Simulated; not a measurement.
# Ti on Al(110), quarter in the top layer, both faces: core shifts and d bands, part 3 of 4

Wanted: the photoemission signature of Ti on Al(110), quarter in the top layer, both faces.

DFT, PBE, plane-wave PAW, default files, scalar-relativistic.

So far, work function, upper face (eV): step 2 (the clean face) 3.90; step 3 (relaxation) 3.78.

In doubt: the core-hole state may not be the lowest (step 5), which bears on core levels.

### 4. Bands by layer (continued)

A(k,E), top over k along the path and E. Zero: Fermi level.

Ten even steps from '0' (0.01 eV⁻¹) to '9' (1.57 eV⁻¹), each cell a mean:
```
2343335333453344443353333222354233232
3222122333344435444345433344443442223
1222234322235444534454445443334542211
2233543333454554456534443444334433322
5445554486544555467644444444444733345
2334555533235444464655565544335443322
6433235444433444645598556334456233466
2332112433454567332346523545682123322
1111112244565452212213352572675111111
0122231244324641220112659318313510010
1122443323453134221101373535711253111
3211103344310012212344324462331014553
2213011200000113313221003576033100112
0131131000000110120111125735102100000
0121112000012100230001142152311431000
1211532111211000213245521422320023111
4103021121100011025532023002142002444
1331200000000011030001320000314200011
0131000000001110113332000000032431000
1303200000011100200100000000012145321
6120122211120003020000000000002212456
1400000111000020100000000000000230011
```
Columns: k along the path (Å⁻¹) from 0 to 3.75 (not evenly spaced); rows upwards: E (eV) from -7.7 to 3.07.

A(k,E), middle over k along the path and E. Zero: Fermi level.

Ten even steps from '0' (0.01 eV⁻¹) to '9' (2.43 eV⁻¹), each cell a mean:
```
0000101111111122242121111000111130000
0000030100131112346322111112111220000
0000012100012212332421112221112210000
0000112101112122311211111111111210000
1111111122222233111232111111111410001
0000112111114322121223321101112111000
1100001222222311211133222101115000111
0000000211111213100114211322231000000
0000001112221331000001211341161000000
0000010021112410110000524103211100000
0000211111332031010000171112700121000
1100101133200001001122225221210001221
1111000300000003001110003327011000001
0010001000000001010000001652001000000
0010003000000000210000011291100210000
0100231000110000201011112614100011100
2001020110000001021111035004111001222
0110300000000000020012640000601100000
0011000000000000006665100000061110000
0004100000001000011100000000024011100
1030011100110000030000000000003401111
0300000011000000200000000000000361000
```
Columns: k along the path (Å⁻¹) from 0 to 3.75 (not evenly spaced); rows upwards: E (eV) from -7.7 to 3.07.

Peaks of A(k,E) at the labelled points: for each region the eleven nearest the zero at most, each over 6 % of that point's highest, less those above the energy where the solved bands run out; weight and spread sum the levels within three half widths or 0.3 eV, so near peaks share levels. Peaks of the spectral function, the first 40 of 131 rows:

| point | weight on | E (eV) | A (1/eV) | weight near the peak | rms spread of levels (eV) |
| --- | --- | --- | --- | --- | --- |
| X | total | -2.18 | 0.983 | 0.453 | 0.145 |
| X | total | -2.02 | 0.899 | 0.391 | 0.091 |
| X | total | -1.36 | 0.486 | 0.109 | 0.009 |
| X | total | -0.74 | 0.662 | 0.264 | 0.124 |
| X | total | -0.22 | 4.084 | 1.635 | 0.121 |
| X | total | 0.04 | 1.865 | 1.522 | 0.122 |
| X | total | 0.46 | 1.185 | 0.488 | 0.136 |
| X | total | 0.86 | 2.672 | 1.355 | 0.119 |
| X | total | 1.72 | 0.638 | 0.334 | 0.186 |
| X | total | 1.86 | 0.66 | 0.219 | 0.081 |
| X | total | 2.36 | 1.55 | 0.704 | 0.113 |
| X | top | -2.82 | 1.331 | 0.528 | 0.099 |
| X | top | -2.18 | 0.395 | 0.18 | 0.143 |
| X | top | -2.02 | 0.35 | 0.156 | 0.091 |
| X | top | -1.36 | 0.21 | 0.048 | 0.01 |
| X | top | -0.74 | 0.304 | 0.126 | 0.124 |
| X | top | -0.22 | 1.654 | 0.678 | 0.125 |
| X | top | 0.04 | 0.818 | 0.63 | 0.125 |
| X | top | 0.46 | 0.546 | 0.203 | 0.135 |
| X | top | 0.86 | 1.2 | 0.582 | 0.113 |
| X | top | 1.86 | 0.303 | 0.1 | 0.081 |
| X | top | 2.36 | 0.675 | 0.309 | 0.112 |
| X | middle | -4.74 | 0.383 | 0.134 | 0.09 |
| X | middle | -3.76 | 0.109 | 0.025 | 0.012 |
| X | middle | -2.82 | 1.06 | 0.422 | 0.095 |
| X | middle | -2.18 | 0.193 | 0.093 | 0.152 |
| X | middle | -2 | 0.199 | 0.079 | 0.091 |
| X | middle | -0.22 | 0.773 | 0.278 | 0.099 |
| X | middle | 0.74 | 0.337 | 0.15 | 0.131 |
| X | middle | 1.04 | 0.283 | 0.119 | 0.118 |
| X | middle | 2.36 | 0.196 | 0.084 | 0.118 |
| X | middle | 2.98 | 0.267 | 0.111 | 0.111 |
| Γ | total | -2.46 | 4.553 | 1.676 | 0.092 |
| Γ | total | -2 | 1.534 | 0.435 | 0.078 |
| Γ | total | -1.36 | 5.299 | 1.621 | 0.01 |
| Γ | total | -0.88 | 1.569 | 0.74 | 0.117 |
| Γ | total | -0.72 | 1.766 | 0.681 | 0.101 |
| Γ | total | -0.24 | 3.308 | 1.134 | 0.099 |
| Γ | total | 0.04 | 1.838 | 0.735 | 0.135 |
| Γ | total | 0.46 | 1.486 | 0.807 | 0.128 |

The DOS has structure finer than the step of the table below, so its rows give means over 0.5 eV, whole bins alone (the curve runs from -12.4 to 2.88 eV). Peaks (eV: height): total -4.42: 9.31, -1.32: 12.5, 0.68: 18.5; Al 3p -4.42: 5.53, -3.42: 6.34, -1.73: 8.20, 0.68: 8.69; Al 3s -4.42: 3.30, -3.42: 2.92, -2.23: 3.09, 1.77: 2.74; Ti 3d 0.57: 6.31.

* holds the states left over by the projection beside any projected weight of its own. Table of DOS by E, zero at the Fermi level; means over each step; values in states/eV/cell:

| E (eV) | total | Al 3p | Al 3s | Ti 3d | Ti 4p* | Ti 4s |
| --- | --- | --- | --- | --- | --- | --- |
| -11.5 | 0 | 0 | 0 | 0 | 0 | 0 |
| -11.0 | 0.0139 | 0.00261 | 0.0106 | 0 | 1.9e-5 | 6.5e-4 |
| -10.5 | 1.25 | 0.345 | 0.859 | 4.1e-4 | 0.00185 | 0.0475 |
| -10.0 | 1.98 | 0.847 | 1.08 | 0.00192 | 0.00365 | 0.0453 |
| -9.5 | 2.33 | 1.22 | 1.06 | 0.00422 | 0.00567 | 0.0409 |
| -9.0 | 3.80 | 2.04 | 1.64 | 0.00838 | 0.0117 | 0.0929 |
| -8.5 | 3.75 | 2.17 | 1.47 | 0.0117 | 0.0143 | 0.0813 |
| -8.0 | 4.13 | 2.49 | 1.53 | 0.0184 | 0.0186 | 0.0739 |
| -7.5 | 4.20 | 2.58 | 1.51 | 0.0267 | 0.0218 | 0.0539 |
| -7.0 | 5.71 | 3.42 | 2.11 | 0.0479 | 0.0320 | 0.100 |
| -6.5 | 5.90 | 3.59 | 2.11 | 0.0629 | 0.0378 | 0.103 |
| -6.0 | 5.90 | 3.60 | 2.08 | 0.0682 | 0.0441 | 0.108 |
| -5.5 | 5.85 | 3.48 | 2.13 | 0.0833 | 0.0553 | 0.0942 |
| -5.0 | 7.02 | 4.19 | 2.54 | 0.142 | 0.0719 | 0.0809 |
| -4.5 | 8.24 | 4.90 | 2.93 | 0.210 | 0.0912 | 0.110 |
| -4.0 | 7.35 | 4.38 | 2.53 | 0.237 | 0.0856 | 0.122 |
| -3.5 | 8.55 | 5.39 | 2.57 | 0.305 | 0.126 | 0.156 |
| -3.0 | 8.47 | 5.59 | 2.22 | 0.384 | 0.139 | 0.133 |
| -2.5 | 9.74 | 6.52 | 2.34 | 0.574 | 0.175 | 0.128 |
| -2.0 | 11.7 | 7.70 | 2.73 | 0.908 | 0.229 | 0.160 |
| -1.5 | 11.9 | 7.57 | 2.39 | 1.56 | 0.255 | 0.153 |
| -1.0 | 10.7 | 6.43 | 1.87 | 2.02 | 0.267 | 0.116 |
| -0.5 | 12.1 | 6.32 | 2.10 | 3.17 | 0.386 | 0.127 |
| 0.0 | 14.7 | 6.71 | 2.48 | 4.76 | 0.551 | 0.206 |
| 0.5 | 17.4 | 7.88 | 2.48 | 6.09 | 0.691 | 0.232 |
| 1.0 | 16.6 | 7.56 | 2.57 | 5.24 | 0.878 | 0.333 |
| 1.5 | 14.0 | 6.69 | 2.48 | 3.49 | 1.00 | 0.357 |
| 2.0 | 12.6 | 6.19 | 2.51 | 2.46 | 1.13 | 0.260 |
| 2.5 | 13.8 | 7.37 | 2.87 | 1.71 | 1.56 | 0.298 |

This run's widths, added to any smearing of the DOS itself: Gaussian 0.2 eV, Lorentzian 0.2 eV plus 0.08 an eV of depth. Intensity against binding energy, zero at the Fermi level; values in % of the maximum within 13 eV:

| binding energy (eV) | 21.2 eV | 100 eV | 1486.7 eV | 5950 eV |
| --- | --- | --- | --- | --- |
| -1.0 | 2.82 | 3.03 | 4.49 | 4.30 |
| -0.5 | 7.00 | 7.25 | 8.97 | 8.28 |
| 0.0 | 64.8 | 64.5 | 63.0 | 55.0 |
| 0.5 | 88.0 | 89.3 | 93.2 | 81.4 |
| 1.0 | 62.6 | 66.9 | 85.6 | 77.5 |
| 1.5 | 50.6 | 57.8 | 95.9 | 91.6 |
| 2.0 | 36.2 | 45.1 | 99.2 | 99.2 |
| 2.5 | 26.3 | 34.7 | 88.7 | 90.6 |
| 3.0 | 20.5 | 28.1 | 83.6 | 87.5 |
| 3.5 | 17.8 | 25.3 | 86.3 | 92.7 |
| 4.0 | 15.7 | 22.5 | 85.3 | 93.1 |
| 4.5 | 14.6 | 21.6 | 87.9 | 96.4 |
| 5.0 | 12.2 | 18.4 | 79.3 | 87.4 |
| 5.5 | 10.1 | 15.8 | 71.4 | 79.2 |
| 6.0 | 9.15 | 14.6 | 67.9 | 75.4 |
| 6.5 | 8.46 | 13.7 | 65.2 | 72.6 |
| 7.0 | 7.59 | 12.4 | 60.9 | 68.0 |
| 7.5 | 6.30 | 10.5 | 52.4 | 58.5 |
| 8.0 | 5.55 | 9.26 | 48.2 | 54.2 |
| 8.5 | 5.02 | 8.35 | 45.5 | 51.7 |
| 9.0 | 4.44 | 7.29 | 41.8 | 47.9 |
| 9.5 | 3.51 | 5.64 | 33.9 | 39.2 |
| 10.0 | 2.78 | 4.33 | 27.8 | 32.6 |
| 10.5 | 1.97 | 2.98 | 20.0 | 23.6 |
| 11.0 | 1.09 | 1.64 | 10.5 | 12.3 |
| 11.5 | - | 0.989 | 5.83 | 6.78 |
| 12.0 | - | 0.692 | 3.83 | 4.42 |

Maxima picked by a test of local sharpness, so broad peaks and shoulders can be missing; peaks within 0.45 eV of a curve's cut are left out. Valence peaks, by row:

| photon energy (eV) | binding energy (eV) | height (% of the maximum within 13 eV) | main shell | its share (%) |
| --- | --- | --- | --- | --- |
| 21.2 | 0.25 | 100 | Ti 3d | 90.9 |
| 100 | 0.25 | 100 | Ti 3d | 81.31 |
| 1487 | 4.35 | 88.93 | Al 3s | 82.42 |
| 1487 | 3.4 | 86.71 | Al 3s | 78.38 |
| 1487 | 2.1 | 99.36 | Al 3s | 72.65 |
| 1487 | 0.3 | 100 | Al 3s | 60.67 |
| 5950 | 4.35 | 97.42 | Al 3s | 92.05 |
| 5950 | 3.45 | 92.91 | Al 3s | 89.89 |
| 5950 | 2.1 | 100 | Al 3s | 88.33 |
| 5950 | 0.3 | 87.32 | Al 3s | 85.24 |

From the Fermi level. Planar mean, electrostatic potential against z:

| z (Å) | planar mean, electrostatic potential (eV) |
| --- | --- |
| 0 | 3.78 |
| 1 | 3.78 |
| 2 | 3.78 |
| 3 | 3.78 |
| 4 | 3.76 |
| 5 | 3.56 |
| 6 | 1.59 |
| 7 | -4.54 |
| 8 | -5.60 |
| 9 | -4.65 |
| 10 | -4.23 |
| 11 | -4.44 |
| 12 | -4.71 |
| 13 | -4.95 |
| 14 | -4.99 |
| 15 | 0.744 |
| 16 | 3.48 |
| 17 | 3.75 |
| 18 | 3.78 |
| 19 | 3.78 |
| 20 | 3.78 |

Shapes are the site's partial DOS without matrix elements, which overweights lines from ligand s bands. The intensity by emission energy less the core level's binding energy, zero at the Fermi level; read off at these points; values in % of the unpolarised maximum:

| emission energy less the core level's binding energy (eV) | Ti L-alpha | Al K-beta | Al K-beta, E along x | Al K-beta, E along y | Al K-beta, E along z | Al L2,3 |
| --- | --- | --- | --- | --- | --- | --- |
| -12.0 | 0.148 | 2.71 | 2.75 | 2.85 | 2.53 | 3.81 |
| -11.0 | 0.205 | 5.71 | 5.76 | 5.95 | 5.42 | 12.9 |
| -10.0 | 0.338 | 13.6 | 14.1 | 14.5 | 12.2 | 34.0 |
| -9.0 | 0.617 | 24.6 | 25.1 | 26.0 | 22.8 | 49.5 |
| -8.0 | 1.12 | 33.9 | 35.7 | 36.8 | 29.2 | 56.5 |
| -7.0 | 2.09 | 43.5 | 44.7 | 46.3 | 39.6 | 70.1 |
| -6.0 | 3.35 | 50.5 | 52.4 | 55.6 | 43.4 | 78.5 |
| -5.0 | 6.01 | 58.6 | 59.8 | 65.9 | 50.0 | 92.0 |
| -4.0 | 10.1 | 67.8 | 67.7 | 75.4 | 60.4 | 97.6 |
| -3.0 | 17.1 | 81.3 | 83.4 | 84.1 | 76.5 | 89.9 |
| -2.0 | 37.7 | 98.9 | 90.2 | 92.2 | 114 | 97.9 |
| -1.7 | 48.3 | 99.9 | 89.2 | 92.8 | 117 | 94.7 |
| -1.6 | 52.2 | 99.5 | 88.7 | 92.8 | 117 | 92.8 |
| -1.0 | 78.7 | 91.7 | 82.7 | 88.9 | 103 | 79.6 |
| -0.4 | 99.4 | 75.4 | 69.7 | 71.4 | 81.1 | 76.6 |
| 0.0 | 72.1 | 50.7 | 46.3 | 46.3 | 53.7 | 50.1 |
| 1.0 | 4.85 | 8.18 | 7.49 | 7.68 | 8.57 | 1.96 |

Window up to 2.9 eV. Shell moments, by row:

| element | shell | occupied states an atom | centre of occupied part (eV) | rms width of occupied part (eV) | centre up to the window's top (eV) | rms width up to the window's top (eV) |
| --- | --- | --- | --- | --- | --- | --- |
| Al | 3s | 0.9798 | -4.707 | 2.826 | -3.088 | 3.681 |
| Al | 3p | 2.005 | -3.817 | 2.637 | -2.119 | 3.32 |
| Ti | 4s | 0.5577 | -4.39 | 2.908 | -1.836 | 3.697 |
| Ti | 4p* | 0.5857 | -2.304 | 2.08 | 0.6535 | 2.225 |
| Ti | 3d | 3.015 | -1.349 | 1.434 | 0.242 | 1.573 |

Recipe: projected DOS times atomic cross section and asymmetry factor (unpolarised light, 90° from the beam), occupied states only, Fermi edge at 300 K, a Lorentzian width of 0.2 eV growing by 0.08 eV per eV of binding energy, and a resolution of 0.2 eV. Each atom is damped by exp[−depth/(λ cos θ)], θ = 45° from the normal, λ from the universal curve. Curves are cut 10 eV under the photon energy, above any shell that the free atom's threshold puts out of reach, or at the lower edge of the window: 11.2 eV at 21.2 eV, 12.4 eV at 100 eV, 12.4 eV at 1486.7 eV and 12.4 eV at 5950 eV. A star in tables and legends marks shells that hold the states left over by the projection (1.5 % of the filled ones), a stand-in for orbitals that the files don't project on. Matrix elements of the solid and inelastic losses aren't modelled, nor non-dipole terms, which matter above 3 keV.

How the area divides among the shells (%):

| shell | 21.2 eV | 100 eV | 1486.7 eV | 5950 eV |
| --- | --- | --- | --- | --- |
| Al 3s | 19.4 | 20.4 | 77.2 | 90.2 |
| Al 3p | 11.2 | 28.6 | 14.8 | 4.2 |
| Ti 4s | 0.6 | 0.6 | 2.7 | 4.8 |
| Ti 3d | 68.5 | 50.2 | 4.7 | 0.5 |

Regions along c: top from 12.0 to 18.1 Å, middle from 9.1 to 12.0 Å.

The largest force component on a free atom is 0.034 eV/Å, a little over the usual target of 0.03 eV/Å. At the Fermi level the DOS is 14.59 states/eV a cell, and on the broadened curves Al 3p holds 45 % of the total there.

### 5. Core holes

XPS shifts tell sites apart. Each chosen atom gets a core hole in a self-consistent pass of its own.

input.yaml reads:

```yaml
crystal:
  lattice:
    - [8.08, 0.0, 0.0]
    - [0.0, 5.713422792, 0.0]
    - [0.0, 0.0, 21.14177849]
  atoms:
    - { symbol: Ti_h, position: [-0.0023262014, -0.0007216118, 0.6589363715] }
    - { symbol: Al, position: [0.5007808309, 0.0020782459, 0.6663381678] }
    - { symbol: Al_h, position: [-0.0001777976, 0.4977908941, 0.6675704017] }
    - { symbol: Al_h, position: [0.4980649682, 0.497333095, 0.6636987782] }
    - { symbol: Al, position: [0.2456828188, 0.248032636, 0.6029884226] }
    - { symbol: Al, position: [0.7515237893, 0.2482740601, 0.603985796] }
    - { symbol: Al, position: [0.2476212203, 0.7512596777, 0.6057314797] }
    - { symbol: Al_h, position: [0.752042797, 0.7480002721, 0.6030905948] }
    - { symbol: Al_h, position: [0.0, 0.0, 0.533780405] }
    - { symbol: Al, position: [0.5, 0.0, 0.533780405] }
    - { symbol: Al, position: [0.0, 0.5, 0.533780405] }
    - { symbol: Al, position: [0.5, 0.5, 0.533780405] }
    - { symbol: Al_h, position: [0.25, 0.25, 0.466219595] }
    - { symbol: Al, position: [0.75, 0.25, 0.466219595] }
    - { symbol: Al, position: [0.25, 0.75, 0.466219595] }
    - { symbol: Al, position: [0.75, 0.75, 0.466219595] }
    - { symbol: Al, position: [0.0043171812, 0.001967364, 0.3970115774] }
    - { symbol: Al, position: [0.4984762107, 0.0017259399, 0.396014204] }
    - { symbol: Al, position: [0.0023787797, 0.4987403223, 0.3942685203] }
    - { symbol: Al, position: [0.497957203, 0.5019997279, 0.3969094052] }
    - { symbol: Ti, position: [0.2523262014, 0.2507216118, 0.3410636285] }
    - { symbol: Al, position: [0.7492191691, 0.2479217541, 0.3336618322] }
    - { symbol: Al, position: [0.2501777976, 0.7522091059, 0.3324295983] }
    - { symbol: Al, position: [0.7519350318, 0.752666905, 0.3363012218] }
kpoints:
  mp_grid: { grid: [6, 8, 1] }
scf:
  occupations: { method: fermi_dirac, width: 0.05 }
  n_extra_bands: 18
hamiltonian:
  xc: pbe
  pseudopotentials: { kind: paw }
output:
  forces: true
  write_potential: true
  volumetric_format: []
  core_levels:
    shells: { Al_h: "2p", Ti_h: "2p" }
    counted_from: fermi_level
    add_spin: false
```

Launch:

```
> dft run input.yaml --threads 4 --pin off --max-ram 12288MiB --backend cpu --events-out ev --progress --plain --runs-dir out
```

Numbers of over 12 decimals in the logs are rounded to 6 here.

The program printed:

```text
[...]
Crystal: 24 atoms, lattice volume = 975.999 Å³
Basis set: ecut = 420 eV, 19159 PW (Γ), exchange–correlation on 120×80×288 points (8 copies of the dense FFT grid, shifted against one another)
Bands: 63, of which v1, the nominal top of the filled ones, is band 45 counted from 1 (44 counted from 0)
Symmetry: 1 space group operations
[...]
k-points: 26 of 48 (time reversal used)
[...]
SCF iter   1: F=—  HF=-16818.686462 eV  |F-HF|=—  |Δ(HF+E_count)|=         —  Δρ=2.00e-3  dr2=1.13e-1  ethr=1.77e-3  ⟨swp⟩=8.8  Hψ=9338  notcnv=0
[...]
SCF iter   8: F=-16818.686042 eV  HF=-16818.686042 eV  |F-HF|=1.12e-9  |Δ(HF+E_count)|=   2.84e-8  Δρ=9.48e-7  dr2=1.63e-8  ethr=1.11e-10  ⟨swp⟩=24.6  Hψ=14205  notcnv=0
SCF 1 converged in 8 iterations: F = -16818.686042 eV  dr2 = 1.63e-8
[...]
── core hole 1/6: 2p of Ti_h 0 ──
── 2p of Ti_h 0: 453.880 eV over the cell without the hole, in 12 iterations ──
── core hole 2/6: 2p of Al_h 2 ──
── 2p of Al_h 2: 72.562 eV over the cell without the hole, in 10 iterations ──
── core hole 3/6: 2p of Al_h 3 ──
── 2p of Al_h 3: 72.851 eV over the cell without the hole, in 10 iterations ──
── core hole 4/6: 2p of Al_h 7 ──
── 2p of Al_h 7: 72.858 eV over the cell without the hole, in 10 iterations ──
── core hole 5/6: 2p of Al_h 8 ──
── 2p of Al_h 8: 72.691 eV over the cell without the hole, in 10 iterations ──
── core hole 6/6: 2p of Al_h 12 ──
── 2p of Al_h 12: 72.691 eV over the cell without the hole, in 10 iterations ──
SCF converged after 8 iterations
Free energy (F): -16818.686042 eV
[...]
Internal energy: -16818.565524 eV  (E = F + TS)
E sigma→0 (E₀):  -16818.625783 eV
Entropy (-TS):   -0.120518 eV (-5.022 meV/atom)
Fermi energy:    1.236895 eV
[...]
--- Forces (eV/Å), atoms counted from 1 ---
  atom   1  Ti_h     0.01516942    -0.01690371     0.01644526
  atom   2  Al      -0.01515869    -0.00173311    -0.02192661
  atom   3  Al_h    -0.02312618    -0.00380754    -0.02370127
  atom   4  Al_h     0.00483839    -0.00759262     0.00215869
  atom   5  Al       0.00678586    -0.01904063    -0.01707985
  atom   6  Al      -0.00119746    -0.01618963    -0.03112474
  atom   7  Al       0.01025497     0.01684795    -0.00244928
  atom   8  Al_h    -0.00514853     0.03401558    -0.00589587
  atom   9  Al_h     0.00095276    -0.00758858    -0.37319676
  atom  10  Al      -0.00665479     0.02306233    -0.11228114
  atom  11  Al      -0.01254424    -0.00866937    -0.22522222
  atom  12  Al      -0.03674647    -0.01226474    -0.12808382
  atom  13  Al_h    -0.00095442     0.00758819     0.37318920
  atom  14  Al       0.00665706    -0.02306253     0.11228539
  atom  15  Al       0.01254103     0.00866976     0.22521756
  atom  16  Al       0.03675007     0.01226501     0.12808745
  atom  17  Al      -0.00678565     0.01903714     0.01708769
  atom  18  Al       0.00119482     0.01619107     0.03112616
  atom  19  Al      -0.01025404    -0.01684434     0.00245535
  atom  20  Al       0.00514438    -0.03401715     0.00589689
  atom  21  Ti      -0.01516669     0.01690596    -0.01643257
  atom  22  Al       0.01515802     0.00173268     0.02192485
  atom  23  Al       0.02312649     0.00380500     0.02370880
  atom  24  Al      -0.00483711     0.00759309    -0.00216156
  max |Σ_I F_I| component: 2.76e-5 eV/Å
--- Band table (eV; the first three rows and the last of 26) ---
  k-point 0: bands = [... 41 lower, 0.4572, 0.5400, 0.9731, 1.0089, 1.0307, 1.2711, 1.3012, 1.6802, ... 14 higher]
  k-point 1: bands = [... 41 lower, 0.7967, 0.8648, 0.8995, 0.9926, 1.0566, 1.2010, 1.3768, 1.5755, ... 14 higher]
  k-point 2: bands = [... 41 lower, 0.6168, 0.6550, 0.8142, 0.9380, 1.0790, 1.2221, 1.3694, 1.4222, ... 14 higher]
  k-point 25: bands = [... 41 lower, 0.8609, 1.0171, 1.0995, 1.4259, 1.7060, 1.7317, 1.8542, 1.9761, ... 14 higher]
--- Core levels from the Fermi level (as output.core_levels.counted_from types it; a hole's nearest image at 5.7 Å) ---
  the holes have no spin, as output.core_levels.add_spin types it
  atom         alike  shell      binding/eV   shift/eV difference/eV images/eV   SCF
  Ti_h 0           1     2p         453.880     +0.000       453.880         –    12
  Al_h 2           1     2p          72.562     +0.000        72.562         –    10
  Al_h 3           1     2p          72.851     +0.289        72.851         –    10
  Al_h 7           1     2p          72.858     +0.296        72.858         –    10
  Al_h 8           1     2p          72.691     +0.128        72.691         –    10
  Al_h 12          1     2p          72.691     +0.128        72.691         –    10
  the dataset of Ti_h with a 2p hole: scattering error 0.003 eV; free atom: scalar-relativistic, large and small components
  the two lines of Ti_h's 2p: 2p1/2 +3.743 eV and 2p3/2 -1.871 eV off its levels, 1 : 2 in strength
  the dataset of Al_h with a 2p hole: scattering error 0.001 eV (0.004 eV in the local channel); free atom: scalar-relativistic, large and small components
  the two lines of Al_h's 2p: 2p1/2 +0.276 eV and 2p3/2 -0.138 eV off its levels, 1 : 2 in strength
```

Wall time 6.9 min (4 threads of Arm Neoverse V2, shared host); peak memory 2.6 GiB.

This step gave:

| Item | Value |
| --- | --- |
| symmetry operations | 1 |

Levels are total-energy differences with one electron taken from the core. The electron goes to the Fermi level, so the difference is a binding energy from E_F. The hole's nearest image is 5.7 Å away, and the holes carry no spin, so absolute levels are rough.

| atom | region | shell | level (eV) | shift (eV) | potential at nucleus, shift (V) | j lines (eV) | doubts |
| --- | --- | --- | --- | --- | --- | --- | --- |
| Ti1 | layer 1 | 2p | 453.88 | - | +0.00 | 457.62 / 452.01 | - |
| Al3 | layer 1 | 2p | 72.56 | -0.13 | -0.07 | 72.84 / 72.42 | - |
| Al4 | layer 1 | 2p | 72.85 | +0.16 | +0.43 | 73.13 / 72.71 | - |
| Al8 | layer 2 | 2p | 72.86 | +0.17 | +0.28 | 73.13 / 72.72 | - |
| Al9 | layer 3 | 2p | 72.69 | -0.00 | +0.00 | 72.97 / 72.55 | - |
| Al13 | middle | 2p | 72.69 | +0.00 | +0.00 | 72.97 / 72.55 | - |

Levels of p, d and f shells are means over their two j lines, weighted by degeneracy; the splitting comes from the atom's own solve. Shifts count from the last listed atom of each element. A higher potential at the nucleus binds core electrons more tightly, so that column is a rough initial-state shift.

The Al 2p lines of the listed atoms alone (other atoms of the cell aren't counted), as Gaussians 0.5 eV wide, no depth weighting. Table of intensity by Al 2p level; read off at these points:

| Al 2p level (eV) | intensity (%) |
| --- | --- |
| 71.50 | 0.00174 |
| 71.60 | 0.0126 |
| 71.70 | 0.0727 |
| 71.80 | 0.346 |
| 71.90 | 1.33 |
| 72.00 | 4.22 |
| 72.10 | 11.0 |
| 72.20 | 23.7 |
| 72.30 | 42.9 |
| 72.40 | 65.6 |
| 72.50 | 85.9 |
| 72.60 | 98.0 |
| 72.66 | 100.0 |
| 72.70 | 99.2 |
| 72.80 | 91.6 |
| 72.90 | 79.0 |
| 73.00 | 64.8 |
| 73.10 | 50.1 |
| 73.20 | 35.5 |
| 73.30 | 22.3 |
| 73.40 | 12.0 |
| 73.50 | 5.38 |
| 73.60 | 2.00 |
| 73.70 | 0.606 |
| 73.80 | 0.149 |
| 73.90 | 0.0298 |
| 74.00 | 0.00477 |

(Part 3 of 4 ends here.)

[Logs are printed without paths, hosts, clocks, repeated set-up lines and the standing remarks that a program may print on its own settings, such as how far it seeks lower states.]

[Hosts, paths, dates, database ids (printed as entryN), source tags and the programs' standing remarks are cut or masked in the printed files.]

[Maps of the electrostatic potential energy from the program leave out the sawtooth potential of an applied field or a dipole correction, so their vacuum need not be flat; work functions include it.]
